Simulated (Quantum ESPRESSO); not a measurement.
# Grüneisen parameters and expansion of CdSe (F-43m), part 3 of 7

Which modes of CdSe drive its thermal expansion? The starting cell is a computed one from a database.

Quantum ESPRESSO 7.5; DFT LDA, scalar-relativistic, plane waves, GBRV ultrasoft pseudopotentials.

So far. Step 2 (Probe on a coarse mesh): The start is under -3.3 GPa at this level and looks like an insulator or semiconductor on this mesh. Step 3 (Finding the static equilibrium): After the last step pw.x solved the final cell once more on a basis chosen for it, which moves the energy without moving the atoms.

**4. Ground state at this cell**

A tight ground state at this cell gives the energy of this member; its pressure is the stress at this cutoff, which can carry an offset from the finite basis.

Input file scf.in:

```
&control
   calculation = 'scf'
   prefix = 'x'
   outdir = './tmp'
   pseudo_dir = './pseudo'
   tprnfor = .true.
   tstress = .true.
/
&system
   ibrav = 0
   nat = 2
   ntyp = 2
   ecutwfc = 40.0
   ecutrho = 240.0
   occupations = 'smearing'
   smearing = 'gaussian'
   degauss = 0.002
/
&electrons
   conv_thr = 1.0d-12
   mixing_beta = 0.7
   electron_maxstep = 100
/
ATOMIC_SPECIES
 Cd    112.4140  Cd.upf
 Se     78.9710  Se.upf
CELL_PARAMETERS angstrom
     0.000000000    3.007511452    3.007511452
     3.007511452    0.000000000    3.007511452
     3.007511452    3.007511452    0.000000000
ATOMIC_POSITIONS crystal
 Cd     0.000000000   0.000000000   0.000000000
 Se     0.750000000   0.750000000   0.750000000
K_POINTS automatic
 10 10 10 0 0 0
```

Started as:

```
> OMP_NUM_THREADS=1 mpirun -n 8 pw.x -nk 8 -in scf.in > scf.out
```

Output:

```text
[banner, memory and clock lines left out]
Program PWSCF v.7.5

     Message from routine setup:
     using ibrav=0 with symmetry is DISCOURAGED, use correct ibrav instead

     G-vector sticks info

     bravais-lattice index     =            0
     lattice parameter (alat)  =       8.0375  a.u.
     unit-cell volume          =     367.1542 (a.u.)^3
     number of atoms/cell      =            2
     number of atomic types    =            2
     number of electrons       =        18.00
     number of Kohn-Sham states=           13
     kinetic-energy cutoff     =      40.0000  Ry
     charge density cutoff     =     240.0000  Ry
     scf convergence threshold =      1.0E-12
     mixing beta               =       0.7000
     number of iterations used =            8  plain     mixing
     Exchange-correlation= SLA  PZ   NOGX NOGC
                           (   1   1   0   0   0   0   0)

     celldm(1)=   8.037503  celldm(2)=   0.000000  celldm(3)=   0.000000
     celldm(4)=   0.000000  celldm(5)=   0.000000  celldm(6)=   0.000000

     crystal axes: (cart. coord. in units of alat)
               a(1) = (   0.000000   0.707107   0.707107 )
               a(2) = (   0.707107   0.000000   0.707107 )
               a(3) = (   0.707107   0.707107   0.000000 )

     reciprocal axes: (cart. coord. in units 2 pi/alat)
               b(1) = ( -0.707107  0.707107  0.707107 )
               b(2) = (  0.707107 -0.707107  0.707107 )
               b(3) = (  0.707107  0.707107 -0.707107 )

     PseudoPot. # 1 for Cd read from file:
     ./pseudo/Cd.upf
     Pseudo is Ultrasoft + core correction, Zval = 12.0
     Using radial grid of  889 points,  6 beta functions with:
                l(1) =   0
                l(2) =   0
                l(3) =   1
                l(4) =   1
                l(5) =   2
                l(6) =   2
     Q(r) pseudized with  6 coefficients,  rinner =    1.000   1.000   1.000
                                                       1.000   1.000

     PseudoPot. # 2 for Se read from file:
     ./pseudo/Se.upf
     Pseudo is Ultrasoft + core correction, Zval =  6.0
     Using radial grid of  877 points,  6 beta functions with:
                l(1) =   0
                l(2) =   0
                l(3) =   1
                l(4) =   1
                l(5) =   2
                l(6) =   2
     Q(r) pseudized with  8 coefficients,  rinner =    1.300   1.300   1.300
                                                       1.300   1.300

     atomic species   valence    mass     pseudopotential
     Cd               12.00   112.41400     Cd( 1.00)
     Se                6.00    78.97100     Se( 1.00)

     24 Sym. Ops. (no inversion) found

   Cartesian axes

     site n.     atom                  positions (alat units)
         1        Cd     tau(   1) = (   0.0000000   0.0000000   0.0000000  )
         2        Se     tau(   2) = (   1.0606602   1.0606602   1.0606602  )

     number of k points=    47  Gaussian smearing, width (Ry)=  0.0020
                       cart. coord. in units 2pi/alat
        k(    1) = (   0.0000000   0.0000000   0.0000000), wk =   0.0020000
        k(    2) = (   0.0707107   0.0707107  -0.0707107), wk =   0.0160000
        k(    3) = (   0.1414214   0.1414214  -0.1414214), wk =   0.0160000
        k(    4) = (   0.2121320   0.2121320  -0.2121320), wk =   0.0160000
        k(    5) = (   0.2828427   0.2828427  -0.2828427), wk =   0.0160000
        k(    6) = (  -0.3535534  -0.3535534   0.3535534), wk =   0.0080000
        k(    7) = (   0.1414214  -0.0000000   0.0000000), wk =   0.0120000
        k(    8) = (   0.2121320   0.0707107  -0.0707107), wk =   0.0480000
        k(    9) = (   0.2828427   0.1414214  -0.1414214), wk =   0.0480000
        k(   10) = (   0.3535534   0.2121320  -0.2121320), wk =   0.0480000
        k(   11) = (  -0.2828427  -0.4242641   0.4242641), wk =   0.0480000
        k(   12) = (  -0.2121320  -0.3535534   0.3535534), wk =   0.0480000
        k(   13) = (  -0.1414214  -0.2828427   0.2828427), wk =   0.0480000
        k(   14) = (  -0.0707107  -0.2121320   0.2121320), wk =   0.0480000
        k(   15) = (   0.0000000  -0.1414214   0.1414214), wk =   0.0240000
        k(   16) = (   0.2828427  -0.0000000   0.0000000), wk =   0.0120000
[...]
k(   40) = (   0.0000000  -0.2828427   0.4242641), wk =   0.0480000
        k(   41) = (  -0.1414214  -0.5656854   0.7071068), wk =   0.0480000
        k(   42) = (  -0.0707107  -0.4949747   0.6363961), wk =   0.0960000
        k(   43) = (  -0.0000000  -0.4242641   0.5656854), wk =   0.0480000
        k(   44) = (  -0.7071068   0.1414214   0.0000000), wk =   0.0240000
        k(   45) = (  -0.1414214  -0.4242641   0.7071068), wk =   0.0480000
        k(   46) = (  -0.0707107  -0.3535534   0.6363961), wk =   0.0480000
        k(   47) = (  -0.7071068   0.2828427   0.0000000), wk =   0.0240000

     Dense  grid:    23049 G-vectors     FFT dimensions: (  40,  40,  40)

     Smooth grid:    12507 G-vectors     FFT dimensions: (  36,  36,  36)

     Check: negative core charge=   -0.000001

     Initial potential from superposition of free atoms

     starting charge      17.4999, renormalised to      18.0000

     negative rho (up, down):  2.197E-02 0.000E+00
     Starting wfcs are   13 randomized atomic wfcs

     per-process dynamical memory:    28.1 Mb

     Self-consistent Calculation

     iteration #  1     ecut=    40.00 Ry     beta= 0.70
     Davidson diagonalization with overlap
     ethr =  1.00E-02,  avg # of iterations =  3.6

     Threshold (ethr) on eigenvalues was too large:
     Diagonalizing with lowered threshold

     Davidson diagonalization with overlap
     ethr =  4.94E-04,  avg # of iterations =  1.8

     negative rho (up, down):  2.112E-02 0.000E+00

     total energy              =    -157.74715803 Ry
     estimated scf accuracy    <       0.08875526 Ry

     iteration #  2     ecut=    40.00 Ry     beta= 0.70
     Davidson diagonalization with overlap
     ethr =  4.93E-04,  avg # of iterations =  2.0

     negative rho (up, down):  2.173E-02 0.000E+00

     total energy              =    -157.77681676 Ry
     estimated scf accuracy    <       0.04667085 Ry

     iteration #  3     ecut=    40.00 Ry     beta= 0.70
     Davidson diagonalization with overlap
     ethr =  2.59E-04,  avg # of iterations =  2.2

     negative rho (up, down):  2.187E-02 0.000E+00

     total energy              =    -157.78627211 Ry
     estimated scf accuracy    <       0.00039821 Ry

     iteration #  4     ecut=    40.00 Ry     beta= 0.70
[...]
negative rho (up, down):  2.192E-02 0.000E+00

     End of self-consistent calculation

          k = 0.0000 0.0000 0.0000 (  1471 PWs)   bands (ev):

    -7.4741  -2.6135  -2.6135  -2.6135  -2.1940  -2.1940   5.4274   5.4274
     5.4274   5.7921  11.1985  11.1985  11.1985

          k = 0.0707 0.0707-0.0707 (  1543 PWs)   bands (ev):

    -7.4352  -2.6012  -2.6012  -2.5841  -2.1953  -2.1953   4.4027   5.3353
     5.3353   6.6611  11.0267  11.3431  11.3431

          k = 0.1414 0.1414-0.1414 (  1552 PWs)   bands (ev):

    -7.3323  -2.5703  -2.5703  -2.4831  -2.1951  -2.1951   3.1708   5.1109
     5.1109   7.3622  11.0167  11.6396  11.6396

          k = 0.2121 0.2121-0.2121 (  1561 PWs)   bands (ev):

    -7.2028  -2.5372  -2.5372  -2.2896  -2.1879  -2.1879   2.0082   4.8589
     4.8589   7.6193  11.5845  11.8045  11.8045

          k = 0.2828 0.2828-0.2828 (  1586 PWs)   bands (ev):

    -7.0968  -2.5163  -2.5163  -2.1749  -2.1749  -2.0293   1.0930   4.6701
     4.6701   7.6298  11.7861  11.7861  12.3562

          k =-0.3536-0.3536 0.3536 (  1568 PWs)   bands (ev):

    -7.0560  -2.5097  -2.5097  -2.1680  -2.1680  -1.8805   0.7130   4.6009
     4.6009   7.6121  11.7537  11.7537  12.6832

          k = 0.1414-0.0000 0.0000 (  1547 PWs)   bands (ev):

    -7.4223  -2.5896  -2.5896  -2.5893  -2.2035  -2.1881   4.3551   5.1766
     5.1766   6.9391  10.6821  11.5447  11.5447

          k = 0.2121 0.0707-0.0707 (  1545 PWs)   bands (ev):

    -7.3408  -2.5707  -2.5578  -2.5137  -2.2094  -2.1823   3.4507   4.9104
     4.9739   7.6173  10.4381  11.8150  11.9185

          k = 0.2828 0.1414-0.1414 (  1571 PWs)   bands (ev):

    -7.2202  -2.5408  -2.5224  -2.3593  -2.1989  -2.1748   2.3584   4.6519
     4.6954   8.0352  10.7411  11.8593  12.1691

          k = 0.3536 0.2121-0.2121 (  1572 PWs)   bands (ev):

    -7.1065  -2.5157  -2.4986  -2.2226  -2.1663  -2.0739   1.3913   4.4017
     4.4885   8.1197  11.2011  12.1322  12.1536

          k =-0.2828-0.4243 0.4243 (  1556 PWs)   bands (ev):

    -7.0440  -2.5031  -2.4912  -2.1897  -2.1662  -1.8744   0.8222   4.1898
     4.4667   8.1068  11.2657  12.0315  12.7822

          k =-0.2121-0.3536 0.3536 (  1560 PWs)   bands (ev):

    -7.0575  -2.5017  -2.4983  -2.1809  -2.1802  -1.9234   0.9480   4.1191
     4.5919   8.1127  11.3626  11.9482  12.6198

          k =-0.1414-0.2828 0.2828 (  1568 PWs)   bands (ev):

    -7.1416  -2.5202  -2.5123  -2.2243  -2.1987  -2.1306   1.6850   4.2167
     4.8281   8.1065  11.4748  11.8263  11.8923

          k =-0.0707-0.2121 0.2121 (  1565 PWs)   bands (ev):

    -7.2632  -2.5543  -2.5375  -2.4102  -2.2074  -2.1770   2.7037   4.4849
     5.1003   7.8954  10.9212  11.7220  11.8174

          k = 0.0000-0.1414 0.1414 (  1550 PWs)   bands (ev):

    -7.3750  -2.5869  -2.5719  -2.5370  -2.2038  -2.1881   3.7178   4.9096
     5.3030   7.2916  10.7968  11.4473  11.7133

          k = 0.2828-0.0000 0.0000 (  1559 PWs)   bands (ev):

    -7.2856  -2.5228  -2.5228  -2.5110  -2.2180  -2.1716   3.2264   4.6032
     4.6032   8.1557   9.8047  12.4253  12.4253

          k = 0.3536 0.0707-0.0707 (  1568 PWs)   bands (ev):

[...]
k = 0.4243 0.1414-0.1414 (  1573 PWs)   bands (ev):

[...]
k =-0.2121-0.4950 0.4950 (  1571 PWs)   bands (ev):

[...]
k =-0.1414-0.4243 0.4243 (  1560 PWs)   bands (ev):

[...]
k =-0.0707-0.3536 0.3536 (  1562 PWs)   bands (ev):

[...]
k = 0.0000-0.2828 0.2828 (  1558 PWs)   bands (ev):

[...]
k = 0.4243 0.0000-0.0000 (  1572 PWs)   bands (ev):

[...]
k = 0.4950 0.0707-0.0707 (  1571 PWs)   bands (ev):

[...]
k =-0.1414-0.5657 0.5657 (  1570 PWs)   bands (ev):

[...]
k =-0.0707-0.4950 0.4950 (  1565 PWs)   bands (ev):

[...]
k =-0.0000-0.4243 0.4243 (  1564 PWs)   bands (ev):

[...]
k = 0.5657-0.0000 0.0000 (  1584 PWs)   bands (ev):

[...]
k =-0.0707-0.6364 0.6364 (  1580 PWs)   bands (ev):

[...]
k = 0.0000-0.5657 0.5657 (  1596 PWs)   bands (ev):

[...]
k =-0.7071 0.0000 0.0000 (  1588 PWs)   bands (ev):

[...]
k = 0.2828 0.1414 0.0000 (  1562 PWs)   bands (ev):

[...]
k = 0.3536 0.2121-0.0707 (  1569 PWs)   bands (ev):

[...]
k =-0.2828-0.4243 0.5657 (  1570 PWs)   bands (ev):

[...]
k =-0.2121-0.3536 0.4950 (  1566 PWs)   bands (ev):

[...]
k = 0.4243 0.1414-0.0000 (  1567 PWs)   bands (ev):

[...]
k =-0.2121-0.4950 0.6364 (  1572 PWs)   bands (ev):

[...]
k =-0.1414-0.4243 0.5657 (  1565 PWs)   bands (ev):

[...]
k =-0.0707-0.3536 0.4950 (  1567 PWs)   bands (ev):

[...]
k = 0.0000-0.2828 0.4243 (  1568 PWs)   bands (ev):

    -7.0476  -2.4710  -2.4627  -2.2513  -2.1805  -1.9741   1.5611   3.1944
     4.3417   9.3272  10.7242  11.3304  13.1916

          k =-0.1414-0.5657 0.7071 (  1573 PWs)   bands (ev):

    -6.9717  -2.4198  -2.3825  -2.3170  -2.1440  -1.8877   1.3602   3.3322
     3.5431   8.9503   9.4741  12.8945  14.7264

          k =-0.0707-0.4950 0.6364 (  1572 PWs)   bands (ev):

    -6.9376  -2.4259  -2.3774  -2.2789  -2.1584  -1.7412   1.1614   2.9239
     3.4843   9.2306  10.1061  12.7564  13.9695

          k =-0.0000-0.4243 0.5657 (  1569 PWs)   bands (ev):

    -6.9425  -2.4412  -2.3914  -2.2448  -2.1801  -1.7040   1.1497   2.6698
     3.6938   9.4576  10.7752  12.3901  13.5099

          k =-0.7071 0.1414 0.0000 (  1580 PWs)   bands (ev):

    -6.9244  -2.4155  -2.3509  -2.2994  -2.1417  -1.7619   1.1038   3.2453
     3.2595   8.8070   9.4452  13.9456  14.2432

          k =-0.1414-0.4243 0.7071 (  1562 PWs)   bands (ev):

    -6.9586  -2.4273  -2.4157  -2.2552  -2.1736  -1.7685   1.2393   2.9129
     3.5846  10.0150  10.2468  11.5827  14.0206

          k =-0.0707-0.3536 0.6364 (  1578 PWs)   bands (ev):

    -6.9377  -2.4280  -2.4011  -2.2349  -2.1891  -1.6933   1.1524   2.8028
     3.4112  10.1387  10.5671  11.7281  13.3084

          k =-0.7071 0.2828 0.0000 (  1584 PWs)   bands (ev):

    -6.9250  -2.4136  -2.3919  -2.2501  -2.1786  -1.6808   1.1493   3.0215
     3.0447  10.0439  10.2560  12.2819  13.0457

     the Fermi energy is     5.5542 ev

!    total energy              =    -157.78648377 Ry
     estimated scf accuracy    <          7.6E-13 Ry
     smearing contrib. (-TS)   =      -0.00000000 Ry
     internal energy E=F+TS    =    -157.78648377 Ry

     The total energy is F=E-TS. E is the sum of the following terms:
     one-electron contribution =     -39.93342441 Ry
     hartree contribution      =      33.21138523 Ry
     xc contribution           =     -68.30074426 Ry
     ewald contribution        =     -82.76370033 Ry

     convergence has been achieved in  13 iterations

     negative rho (up, down):  2.192E-02 0.000E+00

     Forces acting on atoms (cartesian axes, Ry/au):

     atom    1 type  1   force =     0.00000000    0.00000000   -0.00000000
     atom    2 type  2   force =    -0.00000000   -0.00000000    0.00000000

     Total force =     0.000000     Total SCF correction =     0.000000

     Computing stress (Cartesian axis) and pressure

     negative rho (up, down):  2.192E-02 0.000E+00
          total   stress  (Ry/bohr**3)                   (kbar)     P=       -1.41
  -0.00000956   0.00000000   0.00000000           -1.41        0.00        0.00
   0.00000000  -0.00000956   0.00000000            0.00       -1.41        0.00
   0.00000000   0.00000000  -0.00000956            0.00        0.00       -1.41

     XML data file, charge density, pseudopotentials, collected wavefunctions
```

Run time: 7.5 s. Hardware: 8 MPI ranks of Intel Xeon at 2.70GHz, shared host; 58 s of CPU time.

This step gave:

- pressure: -0.141 GPa

On a basis chosen for the relaxed cell the pressure is -0.14 GPa, small enough for phonons.

[end of part 3 of 7]

[Logs are printed without paths, hosts, clocks, repeated set-up lines and the standing remarks that a program may print on its own settings, such as how far it seeks lower states.]

[Hosts, paths, dates, database ids (printed as entryN), source tags and the programs' standing remarks are cut or masked in the printed files.]

[A step with changed settings may run another functional than the one named; its input shows which.]

[Of the runs on displaced cells, only some may be shown.]
